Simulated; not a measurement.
# VN/GaN/VN: conductance against the thickness of the layer, part 5 of 6

Aim: the conductance of VN/GaN/VN junctions as the barrier thickens. Both electrodes are VN rock salt(001); the barrier is GaN rock salt(001) (non-polar). In the first transport cell, after relaxation, the nearest pair of electrode and barrier is N–Ga at 2.12 Å, along the normal, at the lower face and N–Ga at 2.12 Å, along the normal, at the upper one. All share a net of side 3.019 Å, which strains the lower electrode by +3.6 % and the barrier by +0.0 %, against typed lattice constants near PBE's. The first steps treat the bulk electrodes alone.

PBE DFT, plane waves, PAW files (the session's first sound run).

So far, transmission at the Fermi level (a spin, zone mean): step 4 (transmission over a wide range of energy) 0.0340; step 5 (52 atoms, atomic planes in the barrier 2, gap between the …) 0.0893; step 6 (54 atoms, atomic planes in the barrier 3, gap between the …) 0.0349. Also channels of the lower lead: step 4 1.85.

The structure was built from a prototype and need not be the compound's stable phase.

## (7) Conductance, 56 atoms

Level of this step: PBE DFT, plane waves, PAW files; ballistic transmission by layer matching between semi-infinite leads.

System of this step: VN/GaN/VN. The cell holds 56 atoms: 28 N, 24 V and 4 Ga. Its edges and angles: a = 3.019 Å, b = 3.019 Å, c = 69.249 Å, α = 90.0°, β = 90.0°, γ = 90.0°. Regions: left electrode, 24 atoms (12 N and 12 V); barrier, 8 atoms (4 N and 4 Ga); right electrode, 24 atoms (12 N and 12 V). Vacuum lies along c.

Barrier layers are added or taken out in the middle, and the relaxed faces stay.

input.yaml

```yaml
crystal:
  lattice:
    - [3.019, 0.0, 0.0]
    - [0.0, 3.019, 0.0]
    - [0.0, 0.0, 69.2494230713]
  atoms:
    - { symbol: "N", position: [0.5, 0.5, 0.1010838746] }
    - { symbol: V, position: [0.0, 0.0, 0.1010838746] }
    - { symbol: "N", position: [0.0, 0.0, 0.1303101208] }
    - { symbol: V, position: [0.5, 0.5, 0.1303101208] }
    - { symbol: "N", position: [0.5, 0.5, 0.159536367] }
    - { symbol: V, position: [0.0, 0.0, 0.159536367] }
    - { symbol: "N", position: [0.0, 0.0, 0.1887626132] }
    - { symbol: V, position: [0.5, 0.5, 0.1887626132] }
    - { symbol: "N", position: [0.5, 0.5, 0.2179888593] }
    - { symbol: V, position: [0.0, 0.0, 0.2179888593] }
    - { symbol: "N", position: [0.0, 0.0, 0.2472151055] }
    - { symbol: V, position: [0.5, 0.5, 0.2472151055] }
    - { symbol: "N", position: [0.5, 0.5, 0.2764413517] }
    - { symbol: V, position: [0.0, 0.0, 0.2764413517] }
    - { symbol: "N", position: [0.0, 0.0, 0.3056675978] }
    - { symbol: V, position: [0.5, 0.5, 0.3056675978] }
    - { symbol: "N", position: [0.5, 0.5, 0.334893844] }
    - { symbol: V, position: [0.0, 0.0, 0.334893844] }
    - { symbol: "N", position: [0.0, 0.0, 0.3641200902] }
    - { symbol: V, position: [0.5, 0.5, 0.3641200902] }
    - { symbol: "N", position: [0.5, 0.5, 0.3933463364] }
    - { symbol: V, position: [0.0, 0.0, 0.3933463364] }
    - { symbol: "N", position: [0.0, 0.0, 0.4232994184] }
    - { symbol: V, position: [0.5, 0.5, 0.4210630569] }
    - { symbol: "N", position: [0.5, 0.5, 0.4534565065] }
    - { symbol: Ga, position: [0.0, 0.0, 0.4539280062] }
    - { symbol: "N", position: [0.0, 0.0, 0.4846008438] }
    - { symbol: Ga, position: [0.5, 0.5, 0.4845128003] }
    - { symbol: "N", position: [0.5, 0.5, 0.5153991681] }
    - { symbol: Ga, position: [0.0, 0.0, 0.515487202] }
    - { symbol: "N", position: [0.0, 0.0, 0.5465434602] }
    - { symbol: Ga, position: [0.5, 0.5, 0.5460719865] }
    - { symbol: "N", position: [0.5, 0.5, 0.5767005764] }
    - { symbol: V, position: [0.0, 0.0, 0.578936959] }
    - { symbol: "N", position: [0.0, 0.0, 0.6066536636] }
    - { symbol: V, position: [0.5, 0.5, 0.6066536636] }
    - { symbol: "N", position: [0.5, 0.5, 0.6358799098] }
    - { symbol: V, position: [0.0, 0.0, 0.6358799098] }
    - { symbol: "N", position: [0.0, 0.0, 0.665106156] }
    - { symbol: V, position: [0.5, 0.5, 0.665106156] }
    - { symbol: "N", position: [0.5, 0.5, 0.6943324022] }
    - { symbol: V, position: [0.0, 0.0, 0.6943324022] }
    - { symbol: "N", position: [0.0, 0.0, 0.7235586483] }
    - { symbol: V, position: [0.5, 0.5, 0.7235586483] }
    - { symbol: "N", position: [0.5, 0.5, 0.7527848945] }
    - { symbol: V, position: [0.0, 0.0, 0.7527848945] }
    - { symbol: "N", position: [0.0, 0.0, 0.7820111407] }
    - { symbol: V, position: [0.5, 0.5, 0.7820111407] }
    - { symbol: "N", position: [0.5, 0.5, 0.8112373868] }
    - { symbol: V, position: [0.0, 0.0, 0.8112373868] }
    - { symbol: "N", position: [0.0, 0.0, 0.840463633] }
    - { symbol: V, position: [0.5, 0.5, 0.840463633] }
    - { symbol: "N", position: [0.5, 0.5, 0.8696898792] }
    - { symbol: V, position: [0.0, 0.0, 0.8696898792] }
    - { symbol: "N", position: [0.0, 0.0, 0.8989161254] }
    - { symbol: V, position: [0.5, 0.5, 0.8989161254] }
kpoints:
  mp_grid: { grid: [10, 10, 1] }
scf:
  occupations: { method: fermi_dirac, width: 0.1 }
  max_iter: 150
hamiltonian:
  xc: pbe
output:
  transmission:
    kmesh: [28, 28]
    e_range: [-0.26, 0.27]
    de: 0.0375
    leads: [[10, 12], [44, 46]]
```

Command:

```console
$ dft run input.yaml --threads 4 --pin off --max-ram 10240MiB --backend cpu --events-out ev --progress --plain --runs-dir out
```

Numbers of over 12 decimals in the logs are rounded to 6 here.

The program printed:

```text
[...]
Crystal: 56 atoms, lattice volume = 631.164 Å³
Basis set: ecut = 420 eV, 12143 PW (Γ)
Bands: 308, of which v1, the nominal top of the filled ones, is band 252 counted from 1 (251 counted from 0)
Symmetry: 16 space group operations
[...]
k-points: 21 of 100
[...]
channels       : 1.915816e0 a spin
[...]
slowest decay  : 0.0693 /Å at (0.3214, 0.1429)
[...]
filled         : 9.8 meV under the level at which it is neutral
    channels       : 1.915816e0 a spin
[...]
slowest decay  : 0.0683 /Å at (0.3214, 0.1429)
  junction   : crystal 0 to crystal 1, 17.43 to 50.42 Å
    transmission   : 1.751944e-2 a spin
[...]
resistance     : 8.0571e-2 Ω µm² beyond half of each lead's own
[key lines of the parts left out:]
SCF converged after 10 iterations
Free energy (F): -95824.778761 eV
Fermi energy:    13.289897 eV
```

Wall time 6.2 min (4 threads of Arm Neoverse V2, shared host); peak memory 5.6 GiB; 23 min of CPU time.

G = 1.2e13 S/m² (1/G = 0.0812 Ω µm²), 0.41 times the step before of this kind. The largest error estimate is 134 %, from the leads' potential steps. In the worse lead the potential repeats within 4.8 meV, which the program lets pass, though it still puts 134 % of error on the junction's conductance through them.

## (8) Conductance on a fine mesh, atomic planes in the barrier 5, gap between the electrodes 12.92 Å

System of this step: VN/GaN/VN. The cell holds 58 atoms: 29 N, 24 V and 5 Ga. Its edges and angles: a = 3.019 Å, b = 3.019 Å, c = 71.388 Å, α = 90.0°, β = 90.0°, γ = 90.0°. Regions: left electrode, 24 atoms (12 N and 12 V); barrier, 10 atoms (5 N and 5 Ga); right electrode, 24 atoms (12 N and 12 V). Vacuum lies along c.

Barrier layers are added or taken out in the middle, and the relaxed faces stay.

input.yaml

```yaml
crystal:
  lattice:
    - [3.019, 0.0, 0.0]
    - [0.0, 3.019, 0.0]
    - [0.0, 0.0, 71.3882858885]
  atoms:
    - { symbol: "N", position: [0.5, 0.5, 0.098055303] }
    - { symbol: V, position: [0.0, 0.0, 0.098055303] }
    - { symbol: "N", position: [0.0, 0.0, 0.1264059022] }
    - { symbol: V, position: [0.5, 0.5, 0.1264059022] }
    - { symbol: "N", position: [0.5, 0.5, 0.1547565015] }
    - { symbol: V, position: [0.0, 0.0, 0.1547565015] }
    - { symbol: "N", position: [0.0, 0.0, 0.1831071008] }
    - { symbol: V, position: [0.5, 0.5, 0.1831071008] }
    - { symbol: "N", position: [0.5, 0.5, 0.2114577] }
    - { symbol: V, position: [0.0, 0.0, 0.2114577] }
    - { symbol: "N", position: [0.0, 0.0, 0.2398082993] }
    - { symbol: V, position: [0.5, 0.5, 0.2398082993] }
    - { symbol: "N", position: [0.5, 0.5, 0.2681588986] }
    - { symbol: V, position: [0.0, 0.0, 0.2681588986] }
    - { symbol: "N", position: [0.0, 0.0, 0.2965094979] }
    - { symbol: V, position: [0.5, 0.5, 0.2965094979] }
    - { symbol: "N", position: [0.5, 0.5, 0.3248600971] }
    - { symbol: V, position: [0.0, 0.0, 0.3248600971] }
    - { symbol: "N", position: [0.0, 0.0, 0.3532106964] }
    - { symbol: V, position: [0.5, 0.5, 0.3532106964] }
    - { symbol: "N", position: [0.5, 0.5, 0.3815612957] }
    - { symbol: V, position: [0.0, 0.0, 0.3815612957] }
    - { symbol: "N", position: [0.0, 0.0, 0.4106169541] }
    - { symbol: V, position: [0.5, 0.5, 0.4084475962] }
    - { symbol: "N", position: [0.5, 0.5, 0.4398705064] }
    - { symbol: Ga, position: [0.0, 0.0, 0.4403278795] }
    - { symbol: "N", position: [0.0, 0.0, 0.4700817289] }
    - { symbol: Ga, position: [0.5, 0.5, 0.4699963232] }
    - { symbol: "N", position: [0.5, 0.5, 0.5000427063] }
    - { symbol: Ga, position: [0.0, 0.0, 0.4999573006] }
    - { symbol: "N", position: [0.0, 0.0, 0.5299182826] }
    - { symbol: Ga, position: [0.5, 0.5, 0.530003679] }
    - { symbol: "N", position: [0.5, 0.5, 0.5601294613] }
    - { symbol: Ga, position: [0.0, 0.0, 0.5596721134] }
    - { symbol: "N", position: [0.0, 0.0, 0.5893830409] }
    - { symbol: V, position: [0.5, 0.5, 0.5915524193] }
    - { symbol: "N", position: [0.5, 0.5, 0.6184387043] }
    - { symbol: V, position: [0.0, 0.0, 0.6184387043] }
    - { symbol: "N", position: [0.0, 0.0, 0.6467893036] }
    - { symbol: V, position: [0.5, 0.5, 0.6467893036] }
    - { symbol: "N", position: [0.5, 0.5, 0.6751399029] }
    - { symbol: V, position: [0.0, 0.0, 0.6751399029] }
    - { symbol: "N", position: [0.0, 0.0, 0.7034905021] }
    - { symbol: V, position: [0.5, 0.5, 0.7034905021] }
    - { symbol: "N", position: [0.5, 0.5, 0.7318411014] }
    - { symbol: V, position: [0.0, 0.0, 0.7318411014] }
    - { symbol: "N", position: [0.0, 0.0, 0.7601917007] }
    - { symbol: V, position: [0.5, 0.5, 0.7601917007] }
    - { symbol: "N", position: [0.5, 0.5, 0.7885423] }
    - { symbol: V, position: [0.0, 0.0, 0.7885423] }
    - { symbol: "N", position: [0.0, 0.0, 0.8168928992] }
    - { symbol: V, position: [0.5, 0.5, 0.8168928992] }
    - { symbol: "N", position: [0.5, 0.5, 0.8452434985] }
    - { symbol: V, position: [0.0, 0.0, 0.8452434985] }
    - { symbol: "N", position: [0.0, 0.0, 0.8735940978] }
    - { symbol: V, position: [0.5, 0.5, 0.8735940978] }
    - { symbol: "N", position: [0.5, 0.5, 0.901944697] }
    - { symbol: V, position: [0.0, 0.0, 0.901944697] }
kpoints:
  mp_grid: { grid: [10, 10, 1] }
scf:
  occupations: { method: fermi_dirac, width: 0.1 }
  max_iter: 150
hamiltonian:
  xc: pbe
output:
  transmission:
    kmesh: [28, 28]
    e_range: [-0.26, 0.27]
    de: 0.0375
    leads: [[10, 12], [46, 48]]
```

The program printed:

```text
[...]
Crystal: 58 atoms, lattice volume = 650.659 Å³
Basis set: ecut = 420 eV, 12487 PW (Γ)
Bands: 319, of which v1, the nominal top of the filled ones, is band 261 counted from 1 (260 counted from 0)
Symmetry: 8 space group operations
[...]
k-points: 21 of 100
[...]
channels       : 1.915816e0 a spin
[...]
slowest decay  : 0.0697 /Å at (0.3214, 0.1429)
[...]
filled         : 10.4 meV under the level at which it is neutral
    channels       : 1.915816e0 a spin
[...]
slowest decay  : 0.0676 /Å at (0.3214, 0.1429)
  junction   : crystal 0 to crystal 1, 17.43 to 52.56 Å
    transmission   : 1.002692e-2 a spin
[...]
resistance     : 1.2222e-1 Ω µm² beyond half of each lead's own
[key lines of the parts left out:]
SCF converged after 11 iterations
Free energy (F): -99991.747750 eV
Fermi energy:    13.295570 eV
```

Wall time 9.1 min (4 threads); peak memory 5.7 GiB.

G = 8.1e12 S/m² (1/G = 0.123 Ω µm²), 0.66 times the step before of this kind, a change inside the error estimates. The largest error estimate is 232 %, from the leads' potential steps. In the worse lead the potential repeats within 4.5 meV, which the program lets pass, though it still puts 232 % of error on the junction's conductance through them.

## (9) Conductance on a fine mesh, atomic planes in the barrier 6, gap between the electrodes 15.06 Å

System of this step: VN/GaN/VN. The cell holds 60 atoms: 30 N, 24 V and 6 Ga. Its edges and angles: a = 3.019 Å, b = 3.019 Å, c = 73.527 Å, α = 90.0°, β = 90.0°, γ = 90.0°. Regions: left electrode, 24 atoms (12 N and 12 V); barrier, 12 atoms (6 N and 6 Ga); right electrode, 24 atoms (12 N and 12 V). Vacuum lies along c.

Barrier layers are added or taken out in the middle, and the relaxed faces stay.

input.yaml

```yaml
crystal:
  lattice:
    - [3.019, 0.0, 0.0]
    - [0.0, 3.019, 0.0]
    - [0.0, 0.0, 73.5271487057]
  atoms:
    - { symbol: "N", position: [0.5, 0.5, 0.0952029301] }
    - { symbol: V, position: [0.0, 0.0, 0.0952029301] }
    - { symbol: "N", position: [0.0, 0.0, 0.1227288266] }
    - { symbol: V, position: [0.5, 0.5, 0.1227288266] }
    - { symbol: "N", position: [0.5, 0.5, 0.1502547231] }
    - { symbol: V, position: [0.0, 0.0, 0.1502547231] }
    - { symbol: "N", position: [0.0, 0.0, 0.1777806197] }
    - { symbol: V, position: [0.5, 0.5, 0.1777806197] }
    - { symbol: "N", position: [0.5, 0.5, 0.2053065162] }
    - { symbol: V, position: [0.0, 0.0, 0.2053065162] }
    - { symbol: "N", position: [0.0, 0.0, 0.2328324127] }
    - { symbol: V, position: [0.5, 0.5, 0.2328324127] }
    - { symbol: "N", position: [0.5, 0.5, 0.2603583092] }
    - { symbol: V, position: [0.0, 0.0, 0.2603583092] }
    - { symbol: "N", position: [0.0, 0.0, 0.2878842057] }
    - { symbol: V, position: [0.5, 0.5, 0.2878842057] }
    - { symbol: "N", position: [0.5, 0.5, 0.3154101022] }
    - { symbol: V, position: [0.0, 0.0, 0.3154101022] }
    - { symbol: "N", position: [0.0, 0.0, 0.3429359987] }
    - { symbol: V, position: [0.5, 0.5, 0.3429359987] }
    - { symbol: "N", position: [0.5, 0.5, 0.3704618952] }
    - { symbol: V, position: [0.0, 0.0, 0.3704618952] }
    - { symbol: "N", position: [0.0, 0.0, 0.3986723411] }
    - { symbol: V, position: [0.5, 0.5, 0.3965660886] }
    - { symbol: "N", position: [0.5, 0.5, 0.4270749242] }
    - { symbol: Ga, position: [0.0, 0.0, 0.4275189926] }
    - { symbol: "N", position: [0.0, 0.0, 0.4564073196] }
    - { symbol: Ga, position: [0.5, 0.5, 0.4563243983] }
    - { symbol: "N", position: [0.5, 0.5, 0.4854967492] }
    - { symbol: Ga, position: [0.0, 0.0, 0.4854138279] }
    - { symbol: "N", position: [0.0, 0.0, 0.5145861788] }
    - { symbol: Ga, position: [0.5, 0.5, 0.5145032575] }
    - { symbol: "N", position: [0.5, 0.5, 0.5435926916] }
    - { symbol: Ga, position: [0.0, 0.0, 0.5436756039] }
    - { symbol: "N", position: [0.0, 0.0, 0.5729250444] }
    - { symbol: Ga, position: [0.5, 0.5, 0.5724810005] }
    - { symbol: "N", position: [0.5, 0.5, 0.601327654] }
    - { symbol: V, position: [0.0, 0.0, 0.6034339264] }
    - { symbol: "N", position: [0.0, 0.0, 0.6295381048] }
    - { symbol: V, position: [0.5, 0.5, 0.6295381048] }
    - { symbol: "N", position: [0.5, 0.5, 0.6570640013] }
    - { symbol: V, position: [0.0, 0.0, 0.6570640013] }
    - { symbol: "N", position: [0.0, 0.0, 0.6845898978] }
    - { symbol: V, position: [0.5, 0.5, 0.6845898978] }
    - { symbol: "N", position: [0.5, 0.5, 0.7121157943] }
    - { symbol: V, position: [0.0, 0.0, 0.7121157943] }
    - { symbol: "N", position: [0.0, 0.0, 0.7396416908] }
    - { symbol: V, position: [0.5, 0.5, 0.7396416908] }
    - { symbol: "N", position: [0.5, 0.5, 0.7671675873] }
    - { symbol: V, position: [0.0, 0.0, 0.7671675873] }
    - { symbol: "N", position: [0.0, 0.0, 0.7946934838] }
    - { symbol: V, position: [0.5, 0.5, 0.7946934838] }
    - { symbol: "N", position: [0.5, 0.5, 0.8222193803] }
    - { symbol: V, position: [0.0, 0.0, 0.8222193803] }
    - { symbol: "N", position: [0.0, 0.0, 0.8497452769] }
    - { symbol: V, position: [0.5, 0.5, 0.8497452769] }
    - { symbol: "N", position: [0.5, 0.5, 0.8772711734] }
    - { symbol: V, position: [0.0, 0.0, 0.8772711734] }
    - { symbol: "N", position: [0.0, 0.0, 0.9047970699] }
    - { symbol: V, position: [0.5, 0.5, 0.9047970699] }
kpoints:
  mp_grid: { grid: [10, 10, 1] }
scf:
  occupations: { method: fermi_dirac, width: 0.1 }
  max_iter: 150
hamiltonian:
  xc: pbe
output:
  transmission:
    kmesh: [28, 28]
    e_range: [-0.26, 0.27]
    de: 0.0375
    leads: [[10, 12], [48, 50]]
```

The program printed:

```text
[...]
Crystal: 60 atoms, lattice volume = 670.153 Å³
Basis set: ecut = 420 eV, 12869 PW (Γ)
Bands: 330, of which v1, the nominal top of the filled ones, is band 270 counted from 1 (269 counted from 0)
Symmetry: 8 space group operations
[...]
k-points: 21 of 100
[...]
channels       : 1.915816e0 a spin
[...]
slowest decay  : 0.0693 /Å at (0.3214, 0.1429)
[...]
filled         : 9.9 meV under the level at which it is neutral
    channels       : 1.915816e0 a spin
[...]
slowest decay  : 0.0683 /Å at (0.3214, 0.1429)
  junction   : crystal 0 to crystal 1, 17.43 to 54.70 Å
    transmission   : 6.030394e-3 a spin
[...]
resistance     : 2.3141e-1 Ω µm² beyond half of each lead's own
[key lines of the parts left out:]
SCF converged after 11 iterations
Free energy (F): -104158.714839 eV
Fermi energy:    13.299373 eV
```

Elapsed: 10 min, on 4 threads; peak memory 6 GiB.

One spin. Table of transmission, zone mean by energy, zero at the Fermi level:

```csv
energy (eV),"transmission, zone mean"
-0.260,0.00106
-0.223,0.00134
-0.185,0.00278
-0.147,0.00244
-0.110,0.00145
-0.072,0.00577
-0.035,0.00266
0.003,0.00603
0.040,0.00390
0.077,0.00757
0.115,0.0137
0.152,0.0140
0.190,0.0106
0.228,0.0113
0.265,0.0133
```

G = 4.3e12 S/m² (1/G = 0.232 Ω µm²), 0.53 times the step before of this kind, a change inside the error estimates. The largest error estimate is 84 %, from the mesh across the current. In the worse lead the potential repeats within 4.8 meV, which the program lets pass, though it still puts 30 % of error on the junction's conductance through them.

## (10) Side by side

Times are for 4 threads of Arm Neoverse V2, shared host. Results by setting:

```csv
no.,gap between the electrodes (Å),junction conductance (S/m²),resistance-area product beyond the leads (Ω um²),time,memory (GiB)
1,6.5,7.35e13,0.01300,5.5 min,5.0
2,8.64,3.04e13,0.03229,7.7 min,5.1
3,10.78,1.23e13,0.08057,6.2 min,5.6
4,12.92,8.14e12,0.1222,9.1 min,5.7
5,15.06,4.31e12,0.2314,10 min,6.0
```

The runs together. Table of transmission, zone mean by energy, zero at the Fermi level:

| energy (eV) | 6.5 | 8.64 | 10.78 | 12.92 | 15.06 |
| --- | --- | --- | --- | --- | --- |
| -0.260 | 0.0777 | 0.0178 | 0.00731 | 0.00247 | 0.00106 |
| -0.223 | 0.0910 | 0.0262 | 0.0124 | 0.00697 | 0.00134 |
| -0.185 | 0.0784 | 0.0252 | 0.00898 | 0.00522 | 0.00278 |
| -0.147 | 0.0774 | 0.0276 | 0.0111 | 0.00375 | 0.00244 |
| -0.110 | 0.0787 | 0.0235 | 0.00918 | 0.00678 | 0.00145 |
| -0.072 | 0.0960 | 0.0302 | 0.0115 | 0.00900 | 0.00577 |
| -0.035 | 0.0805 | 0.0341 | 0.0101 | 0.0123 | 0.00266 |
| 0.003 | 0.0893 | 0.0349 | 0.0175 | 0.0100 | 0.00603 |
| 0.040 | 0.0950 | 0.0389 | 0.0157 | 0.00745 | 0.00390 |
| 0.077 | 0.0855 | 0.0320 | 0.0132 | 0.00952 | 0.00757 |
| 0.115 | 0.101 | 0.0424 | 0.0190 | 0.0169 | 0.0137 |
| 0.152 | 0.0946 | 0.0542 | 0.0139 | 0.0219 | 0.0140 |
| 0.190 | 0.0831 | 0.0455 | 0.0190 | 0.0108 | 0.0106 |
| 0.228 | 0.0912 | 0.0500 | 0.0181 | 0.0156 | 0.0113 |
| 0.265 | 0.116 | 0.0601 | 0.0380 | 0.0174 | 0.0133 |

## (11) Fit against thickness

This step: Fit of the logarithm of the conductance against the barrier's thickness, from PBE DFT, plane waves, PAW files.

No new run: the logarithm is fitted against the thickness.

This step gave:

```yaml
decay_constant_of_the_conductance: 0.33 Å⁻¹
r_m_s_misfit_of_ln_g: 0.14
```

From the end points alone, β = ln(7.35e+13 / 4.31e+12) / 8.56 Å = 2.84 / 8.56 Å = 0.33 Å⁻¹. One end point carries an error estimate of 84 %; a factor of 1.8 on it would move β by 0.07 Å⁻¹.

[end of part 5 of 6]

[Logs are printed without paths, hosts, clocks, repeated set-up lines and the standing remarks that a program may print on its own settings, such as how far it seeks lower states.]

[Hosts, paths, dates, database ids (printed as entryN), source tags and the programs' standing remarks are cut or masked in the printed files.]
